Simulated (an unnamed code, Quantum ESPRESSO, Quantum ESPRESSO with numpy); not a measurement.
# CdH2 (invented, CdI2 type): band edges in two programs, part 2 of 4

How far can the band-edge numbers of CdH2 (invented, CdI2 type) be trusted? Compute them twice, with different programs.

Quantum ESPRESSO 7.5 and the unnamed code; DFT PBE, scalar-relativistic, plane waves, SG15 norm-conserving pseudopotentials (the session's first sound run).

So far. Step 2 (Ground state, Quantum ESPRESSO): At this level the gap is 1.63 eV on the k-mesh of the self-consistent run, which can miss the band edges.

## 3. Bands over the whole zone, Quantum ESPRESSO

Transport needs the bands over the whole zone. They are solved at fixed density on 18×18×8 points, with empty bands.

The input, nscf.in:

```
 &control
  verbosity = 'high'
    calculation='nscf',
    prefix='x',
    outdir='./tmp',
    pseudo_dir='./pseudo',
 /
 &system
  nbnd = 20
    ibrav=0,
    nat=3,
    ntyp=2,
    ecutwfc=60.0,
    occupations='fixed',
 /
 &electrons
  diago_full_acc = .true.
  diago_thr_init = 1.0d-9
    conv_thr=1.0d-12,
    mixing_beta=0.7,
    electron_maxstep=100,
 /
ATOMIC_SPECIES
 Cd    112.4140  Cd.upf
 H       1.0080  H.upf
CELL_PARAMETERS angstrom
     3.169670941    0.000000000    0.000000000
    -1.584835470    2.745015557    0.000000000
     0.000000000    0.000000000    5.156278578
ATOMIC_POSITIONS crystal
 Cd     0.000000000   0.000000000   0.000000000
 H      0.333333333   0.666666667   0.197676118
 H      0.666666667   0.333333333   0.802323882
K_POINTS automatic
 18 18 8 0 0 0
```

The run is started by

```console
$ OMP_NUM_THREADS=1 mpirun -n 4 pw.x -nk 4 -in nscf.in > nscf.out
```

Output:

```text
[banner, memory and clock lines left out]
Program PWSCF v.7.5

     Atomic positions and unit cell read from directory:
     ./tmp/x.save/

     Message from routine setup:
     using ibrav=0 with symmetry is DISCOURAGED, use correct ibrav instead

     G-vector sticks info

     bravais-lattice index     =            0
     lattice parameter (alat)  =       5.9898  a.u.
     unit-cell volume          =     302.7554 (a.u.)^3
     number of atoms/cell      =            3
     number of atomic types    =            2
     number of electrons       =        22.00
     number of Kohn-Sham states=           20
     kinetic-energy cutoff     =      60.0000  Ry
     charge density cutoff     =     240.0000  Ry
     Exchange-correlation= PBE
                           (   1   4   3   4   0   0   0)

     celldm(1)=   5.989810  celldm(2)=   0.000000  celldm(3)=   0.000000
     celldm(4)=   0.000000  celldm(5)=   0.000000  celldm(6)=   0.000000

     crystal axes: (cart. coord. in units of alat)
               a(1) = (   1.000000   0.000000   0.000000 )
               a(2) = (  -0.500000   0.866025   0.000000 )
               a(3) = (   0.000000   0.000000   1.626755 )

     reciprocal axes: (cart. coord. in units 2 pi/alat)
               b(1) = (  1.000000  0.577350 -0.000000 )
               b(2) = (  0.000000  1.154701  0.000000 )
               b(3) = (  0.000000 -0.000000  0.614721 )

     PseudoPot. # 1 for Cd read from file:
     ./pseudo/Cd.upf
     Pseudo is Norm-conserving, Zval = 20.0
     Using radial grid of  602 points,  6 beta functions with:
                l(1) =   0
                l(2) =   0
                l(3) =   1
                l(4) =   1
                l(5) =   2
                l(6) =   2

     PseudoPot. # 2 for H  read from file:
     ./pseudo/H.upf
     Pseudo is Norm-conserving, Zval =  1.0
     Using radial grid of  602 points,  2 beta functions with:
                l(1) =   0
                l(2) =   0

     atomic species   valence    mass     pseudopotential
     Cd               20.00   112.41400     Cd( 1.00)
     H                 1.00     1.00800     H ( 1.00)

     12 Sym. Ops., with inversion, found

   Cartesian axes

     site n.     atom                  positions (alat units)
         1        Cd     tau(   1) = (   0.0000000   0.0000000   0.0000000  )
         2        H      tau(   2) = (  -0.0000000   0.5773503   0.3215706  )
         3        H      tau(   3) = (   0.5000000   0.2886751   1.3051845  )

   Crystallographic axes

     site n.     atom                  positions (cryst. coord.)
         1        Cd     tau(   1) = (  0.0000000  0.0000000  0.0000000  )
         2        H      tau(   2) = (  0.3333333  0.6666667  0.1976761  )
         3        H      tau(   3) = (  0.6666667  0.3333333  0.8023239  )

     number of k points=   266
                       cart. coord. in units 2pi/alat
        k(    1) = (   0.0000000   0.0000000   0.0000000), wk =   0.0007716
        k(    2) = (   0.0000000   0.0000000   0.0768401), wk =   0.0015432
        k(    3) = (   0.0000000   0.0000000   0.1536802), wk =   0.0015432
        k(    4) = (   0.0000000   0.0000000   0.2305202), wk =   0.0015432
        k(    5) = (   0.0000000   0.0000000  -0.3073603), wk =   0.0007716
        k(    6) = (   0.0000000   0.0641500   0.0000000), wk =   0.0046296
        [...]

                       cryst. coord.
        k(    1) = (   0.0000000   0.0000000   0.0000000), wk =   0.0007716
        k(    2) = (   0.0000000   0.0000000   0.1250000), wk =   0.0015432
        k(    3) = (   0.0000000   0.0000000   0.2500000), wk =   0.0015432
        k(    4) = (   0.0000000   0.0000000   0.3750000), wk =   0.0015432
        k(    5) = (   0.0000000   0.0000000  -0.5000000), wk =   0.0007716
        k(    6) = (   0.0000000   0.0555556   0.0000000), wk =   0.0046296
        [...]

     Dense  grid:    19027 G-vectors     FFT dimensions: (  30,  30,  50)

     The potential is recalculated from file :
     ./tmp/x.save/charge-density

     Starting wfcs are random

     Band Structure Calculation
     Davidson diagonalization with overlap

     Computing kpt #:     1  of    67 on this pool

     Computing kpt #:     2  of    67 on this pool

     Computing kpt #:     3  of    67 on this pool

     Computing kpt #:     4  of    67 on this pool

     Computing kpt #:     5  of    67 on this pool

     Computing kpt #:     6  of    67 on this pool

     Computing kpt #:     7  of    67 on this pool

     Computing kpt #:     8  of    67 on this pool

     Computing kpt #:     9  of    67 on this pool

     Computing kpt #:    10  of    67 on this pool

     Computing kpt #:    11  of    67 on this pool

     Computing kpt #:    12  of    67 on this pool

     Computing kpt #:    13  of    67 on this pool

     Computing kpt #:    14  of    67 on this pool

     Computing kpt #:    15  of    67 on this pool

     Computing kpt #:    16  of    67 on this pool

[...]
Computing kpt #:    60  of    67 on this pool

     Computing kpt #:    61  of    67 on this pool

     Computing kpt #:    62  of    67 on this pool

     Computing kpt #:    63  of    67 on this pool

     Computing kpt #:    64  of    67 on this pool

     Computing kpt #:    65  of    67 on this pool

     Computing kpt #:    66  of    67 on this pool

     Computing kpt #:    67  of    67 on this pool

     ethr =  1.00E-09,  avg # of iterations = 27.7

     End of band structure calculation

          k = 0.0000 0.0000 0.0000 (  2359 PWs)   bands (ev):

   -96.3789 -57.4162 -57.4162 -57.4148  -3.2449  -2.4769  -2.4769  -1.9727
    -1.9727  -1.5057   2.8196   9.9561  15.1299  15.9687  19.8027  19.8027
    22.0879  22.0879  23.6225  24.9131

          k = 0.0000 0.0000 0.0768 (  2382 PWs)   bands (ev):

   -96.3789 -57.4162 -57.4162 -57.4148  -3.2414  -2.4768  -2.4768  -1.9728
    -1.9728  -1.4774   2.6991  10.2197  15.0315  16.0421  19.8354  19.8354
    22.1327  22.1327  22.4416  24.5059

          k = 0.0000 0.0000 0.1537 (  2394 PWs)   bands (ev):

   -96.3789 -57.4162 -57.4162 -57.4148  -3.2333  -2.4768  -2.4768  -1.9732
    -1.9732  -1.4043   2.4204  10.9114  14.7292  16.2794  19.9175  19.9175
    20.6948  22.2591  22.2591  24.1009

          k = 0.0000 0.0000 0.2305 (  2412 PWs)   bands (ev):

   -96.3789 -57.4162 -57.4162 -57.4148  -3.2254  -2.4767  -2.4767  -1.9735
    -1.9735  -1.3235   2.1529  11.7782  14.2499  16.6904  19.2039  20.0043
    20.0043  22.4283  22.4283  23.8091

     [... levels at further points cut ...]
          k =-0.2778 0.5453-0.2305 (  2357 PWs)   bands (ev):

   -96.3772 -57.4349 -57.4305 -57.4120  -2.8834  -2.5895  -2.3783  -2.2049
    -1.9845   3.4478   4.6221   7.3500  10.4186  11.2969  12.1355  17.9935
    19.0396  20.9589  21.7538  22.8490

     highest occupied, lowest unoccupied level (ev):     5.2578    6.8923

     XML data file, pseudopotentials, collected wavefunctions
```

Hardware: 4 MPI ranks of Arm Neoverse V1, shared host.

Numbers from this step:

| Item | Value |
| --- | --- |
| gap on the band mesh | 1.635 eV |

## 4. Effective masses, Quantum ESPRESSO

Central differences along 13 directions give the curvature at each extremum. Two step lengths are used, which the caption names.

bands.in, as its differences from nscf.in of step 3:

```diff
@@ -2,3 +2,3 @@
   verbosity = 'high'
-    calculation='nscf',
+    calculation='bands',
     prefix='x',
@@ -33,3 +33,12 @@
  H      0.666666667   0.333333333   0.802323882
-K_POINTS automatic
- 18 18 8 0 0 0
+K_POINTS crystal
+ 106
+   0.333333333  0.333333333  0.000000000 1
+   0.353512085  0.323243957  0.000000000 1
+   0.333333333  0.350808645  0.000000000 1
+   0.333333333  0.333333333  0.032825889 1
+   0.347601866  0.338555979  0.000000000 1
+   0.347601866  0.313842156  0.000000000 1
+   0.347601866  0.326199067  0.023211409 1
+   0.347601866  0.326199067 -0.023211409 1
+      [... 98 more points cut here ...]
```

The run is started by

```console
$ OMP_NUM_THREADS=1 mpirun -n 4 pw.x -nk 4 -in bands.in > bands.out
```

Output:

```text
[banner, memory and clock lines left out]
Program PWSCF v.7.5

     Atomic positions and unit cell read from directory:
     ./tmp/x.save/

     Message from routine setup:
     using ibrav=0 with symmetry is DISCOURAGED, use correct ibrav instead

     G-vector sticks info

     bravais-lattice index     =            0
     lattice parameter (alat)  =       5.9898  a.u.
     unit-cell volume          =     302.7554 (a.u.)^3
     number of atoms/cell      =            3
     number of atomic types    =            2
     number of electrons       =        22.00
     number of Kohn-Sham states=           20
     kinetic-energy cutoff     =      60.0000  Ry
     charge density cutoff     =     240.0000  Ry
     Exchange-correlation= PBE
                           (   1   4   3   4   0   0   0)

     celldm(1)=   5.989810  celldm(2)=   0.000000  celldm(3)=   0.000000
     celldm(4)=   0.000000  celldm(5)=   0.000000  celldm(6)=   0.000000

     crystal axes: (cart. coord. in units of alat)
               a(1) = (   1.000000   0.000000   0.000000 )
               a(2) = (  -0.500000   0.866025   0.000000 )
               a(3) = (   0.000000   0.000000   1.626755 )

     reciprocal axes: (cart. coord. in units 2 pi/alat)
               b(1) = (  1.000000  0.577350 -0.000000 )
               b(2) = (  0.000000  1.154701  0.000000 )
               b(3) = (  0.000000 -0.000000  0.614721 )

     PseudoPot. # 1 for Cd read from file:
     ./pseudo/Cd.upf
     Pseudo is Norm-conserving, Zval = 20.0
     Using radial grid of  602 points,  6 beta functions with:
                l(1) =   0
                l(2) =   0
                l(3) =   1
                l(4) =   1
                l(5) =   2
                l(6) =   2

     PseudoPot. # 2 for H  read from file:
     ./pseudo/H.upf
     Pseudo is Norm-conserving, Zval =  1.0
     Using radial grid of  602 points,  2 beta functions with:
                l(1) =   0
                l(2) =   0

     atomic species   valence    mass     pseudopotential
     Cd               20.00   112.41400     Cd( 1.00)
     H                 1.00     1.00800     H ( 1.00)

     12 Sym. Ops., with inversion, found

   Cartesian axes

     site n.     atom                  positions (alat units)
         1        Cd     tau(   1) = (   0.0000000   0.0000000   0.0000000  )
         2        H      tau(   2) = (  -0.0000000   0.5773503   0.3215706  )
         3        H      tau(   3) = (   0.5000000   0.2886751   1.3051845  )

   Crystallographic axes

     site n.     atom                  positions (cryst. coord.)
         1        Cd     tau(   1) = (  0.0000000  0.0000000  0.0000000  )
         2        H      tau(   2) = (  0.3333333  0.6666667  0.1976761  )
         3        H      tau(   3) = (  0.6666667  0.3333333  0.8023239  )

     number of k points=   106
                       cart. coord. in units 2pi/alat
        k(    1) = (   0.3333333   0.5773503   0.0000000), wk =   0.0188679
        k(    2) = (   0.3535121   0.5773503   0.0000000), wk =   0.0188679
        k(    3) = (   0.3333333   0.5975290   0.0000000), wk =   0.0188679
        k(    4) = (   0.3333333   0.5773503   0.0201788), wk =   0.0188679
        k(    5) = (   0.3476019   0.5916188   0.0000000), wk =   0.0188679
        k(    6) = (   0.3476019   0.5630817   0.0000000), wk =   0.0188679
        [...]

                       cryst. coord.
        k(    1) = (   0.3333333   0.3333333   0.0000000), wk =   0.0188679
        k(    2) = (   0.3535121   0.3232440   0.0000000), wk =   0.0188679
        k(    3) = (   0.3333333   0.3508086   0.0000000), wk =   0.0188679
        k(    4) = (   0.3333333   0.3333333   0.0328259), wk =   0.0188679
        k(    5) = (   0.3476019   0.3385560   0.0000000), wk =   0.0188679
        k(    6) = (   0.3476019   0.3138422   0.0000000), wk =   0.0188679
        [...]

     Dense  grid:    19027 G-vectors     FFT dimensions: (  30,  30,  50)

     The potential is recalculated from file :
     ./tmp/x.save/charge-density

     Starting wfcs are random

     Band Structure Calculation
     Davidson diagonalization with overlap

     Computing kpt #:     1  of    27 on this pool

     Computing kpt #:     2  of    27 on this pool

     Computing kpt #:     3  of    27 on this pool

     Computing kpt #:     4  of    27 on this pool

     Computing kpt #:     5  of    27 on this pool

     Computing kpt #:     6  of    27 on this pool

     Computing kpt #:     7  of    27 on this pool

     Computing kpt #:     8  of    27 on this pool

     Computing kpt #:     9  of    27 on this pool

     Computing kpt #:    10  of    27 on this pool

     Computing kpt #:    11  of    27 on this pool

     Computing kpt #:    12  of    27 on this pool

     Computing kpt #:    13  of    27 on this pool

     Computing kpt #:    14  of    27 on this pool

     Computing kpt #:    15  of    27 on this pool

     Computing kpt #:    16  of    27 on this pool

[...]
Computing kpt #:    20  of    27 on this pool

     Computing kpt #:    21  of    27 on this pool

     Computing kpt #:    22  of    27 on this pool

     Computing kpt #:    23  of    27 on this pool

     Computing kpt #:    24  of    27 on this pool

     Computing kpt #:    25  of    27 on this pool

     Computing kpt #:    26  of    27 on this pool

     Computing kpt #:    27  of    27 on this pool

     ethr =  1.00E-09,  avg # of iterations = 26.9

     End of band structure calculation

          k = 0.3333 0.5774 0.0000 (  2400 PWs)   bands (ev):

   -96.3772 -57.4329 -57.4329 -57.4120  -2.7369  -2.7369  -2.2873  -2.2873
    -2.0077   4.0577   4.0577   6.8923  12.0436  12.0436  12.5944  15.9233
    15.9233  17.3174  25.8183  25.8183

          k = 0.3535 0.5774 0.0000 (  2396 PWs)   bands (ev):

   -96.3772 -57.4336 -57.4322 -57.4120  -2.7814  -2.6916  -2.3141  -2.2612
    -2.0063   3.8409   4.2533   6.9186  11.8955  12.1011  12.7048  15.6908
    16.1314  17.3638  25.5569  25.9561

          k = 0.3333 0.5975 0.0000 (  2394 PWs)   bands (ev):

   -96.3772 -57.4336 -57.4322 -57.4120  -2.7830  -2.6901  -2.3153  -2.2598
    -2.0065   3.8497   4.2438   6.9193  11.9219  12.0672  12.7122  15.7103
    16.1054  17.3704  25.5186  25.9918

          k = 0.3333 0.5774 0.0202 (  2394 PWs)   bands (ev):

   -96.3772 -57.4329 -57.4329 -57.4120  -2.7370  -2.7370  -2.2874  -2.2874
    -2.0076   4.0587   4.0587   6.8949  12.0288  12.0288  12.5723  15.9523
    15.9523  17.3549  25.7908  25.7908

     [... levels at further points cut ...]
          k = 0.2596 0.3859-0.0233 (  2373 PWs)   bands (ev):

   -96.3775 -57.4350 -57.4252 -57.4125  -2.9862  -2.4721  -2.4156  -2.1759
    -1.9097   1.2575   5.2599   8.6947  10.6959  12.4581  14.0020  15.3997
    18.4008  19.6290  22.3384  24.9822

     XML data file, pseudopotentials, collected wavefunctions
```

Numbers from this step:

```
gap                             : 1.601 eV
least direct gap at the extrema : 2.835 eV
```

Principal masses from central differences at 0.008 and 0.03 1/Å; none where several bands meet, where no mass tensor could be fitted or where the gap at the point is too small for a parabola; 0.04 and 0.08 1/Å away from Γ, extrapolated to zero step, since the plane-wave count jumps with k. Band extrema:

```csv
band,point,k1,k2,k3,valleys in the zone,degeneracy,E - E_VBM (eV),direct gap there (eV),m1 (m_e),m2 (m_e),m3 (m_e),DOS mass of one valley (m_e),conductivity mass (m_e),non-parabolicity (1/eV)
conduction,K,0.3333,0.3333,0,2,1,1.601,2.835,0.224,0.224,2.37,0.493,0.321,-
valence,Γ-K 0.71,0.2363,0.2363,0,6,1,0,3.29,0.353,0.651,2.18,0.794,0.621,-
```

Cartesian directions of the cell. Directional masses, by row:

| band | point | branch from the edge | offset from the edge (eV) | m along 100 (m_e) | m along 010 (m_e) | m along 001 (m_e) | m along 110 (m_e) | m along 101 (m_e) | m along 011 (m_e) | m along 111 (m_e) |
| --- | --- | --- | --- | --- | --- | --- | --- | --- | --- | --- |
| conduction | K | 1 | 0 | 0.224 | 0.224 | 2.38 | 0.224 | 0.41 | 0.41 | 0.321 |
| valence | Γ-K 0.71 | 1 | 0 | 0.544 | 0.4 | 2.05 | 0.365 | 0.991 | 0.63 | 0.513 |

The refined gap is 1.601 eV, 33 meV under the value on the ground-state mesh, which misses an extremum.

## 5. Transport from the interpolated bands, Quantum ESPRESSO

Boltzmann transport with one relaxation time: doping only moves the chemical potential, and τ drops out of the Seebeck and Hall coefficients.

This step: DFT PBE, scalar-relativistic, plane waves, SG15 norm-conserving pseudopotentials (Quantum ESPRESSO with numpy post-processing).

Numbers from this step:

```
hole density-of-states mass at 300 K     : 2.76 m_e, all valleys
electron density-of-states mass at 300 K : 0.793 m_e, all valleys; rough where light
gap used                                 : 1.601 eV
```

Mean of the diagonal. The Seebeck coefficient by n-type doping:

```csv
n-type doping (cm^-3),300 K (μV/K),600 K (μV/K),900 K (μV/K)
1.0e17,-662,-752,-791
1.0e18,-464,-554,-605
3.0e18,-370,-460,-511
1.0e19,-269,-357,-408
3.0e19,-,-265,-315
1.0e20,-,-171,-216
3.0e20,-53.7,-98.5,-133
1.0e21,-17.9,-36,-54.5
```

Mean of the diagonal. The Seebeck coefficient by p-type doping:

```csv
p-type doping (cm^-3),300 K (μV/K),600 K (μV/K),900 K (μV/K)
1.0e17,825,926,956
1.0e18,626,728,788
3.0e18,532,633,693
1.0e19,429,529,590
3.0e19,336,435,495
1.0e20,237,334,393
3.0e20,155,244,301
1.0e21,87.2,158,206
```

Settings: bands on 18×18×8 points, 1515 star functions (5 a point), sums on 90×90×48; no shift of the gap.

## 6. Deformation potentials, Quantum ESPRESSO

Levels of different cells share no zero. Differences between bands need none; single edges are taken against the potential at the nuclei and a deep semicore band.

Numbers from this step:

| Item | Value |
| --- | --- |
| modulus for uniform scaling (Voigt) | 24.9 GPa |
| conduction volume potential | -3.585 eV, from the deepest semicore band |
| valence volume potential | -1.323 eV, from the deepest semicore band |
| longitudinal constants | 67.1, 67.1, 2 GPa, along x, y and z of the run's Cartesian frame, ions relaxed |
| effective acoustic potentials | 4.27, 2.13 eV, electrons and holes, as the scattering model takes them: the volume part, with a shear part where a uniaxial potential or b and d were obtained; below cubic symmetry the r.m.s. over the strain directions that were run, each counted once |
| bulk modulus | 1.9 GPa |
| volume deformation potential of the gap | -2.263 eV, dE_gap/dlnV |

Central differences at +-0.01; hydro per unit volume strain; mean over a degenerate set; potential at the nuclei: smooth potential under a Gaussian of 0.2 Å, mean over atoms; neither reference gives absolute potentials. Deformation, by row:

```csv
strain,band,point,kx (Å⁻¹),ky (Å⁻¹),kz (Å⁻¹),"dE/d(strain), from the electrostatic potential at the nuclei (eV)",the same from the deepest semicore band (eV),lowest branch less the mean (eV),highest branch less the mean (eV)
hydro,conduction,K,0.661,1.144,0,-3.755,-3.585,-,-
hydro,valence,Γ-K 0.71,-0.937,0,0,-1.492,-1.323,-,-
xx,conduction,K,0.661,1.144,0,-6.182,-5.941,-,-
xx,valence,Γ-K 0.71,-0.937,0,0,-5.245,-5.004,-,-
xx,valence,Γ-K 0.71,-0.468,-0.811,0,-0.085,0.156,-,-
zz,conduction,K,0.661,1.144,0,1.1,1.116,-,-
zz,valence,Γ-K 0.71,-0.937,0,0,-0.861,-0.845,-,-
```

One per cent more volume, by uniform scaling, moves the gap of 1.60 eV by -23 meV.

(Part 2 of 4 ends here.)

[Launcher and loader lines and one remark on files are left out of these logs.]

[Logs are printed without paths, hosts, clocks, repeated set-up lines and the standing remarks that a program may print on its own settings, such as how far it seeks lower states.]

[Hosts, paths, dates, database ids (printed as entryN), source tags and the programs' standing remarks are cut or masked in the printed files.]
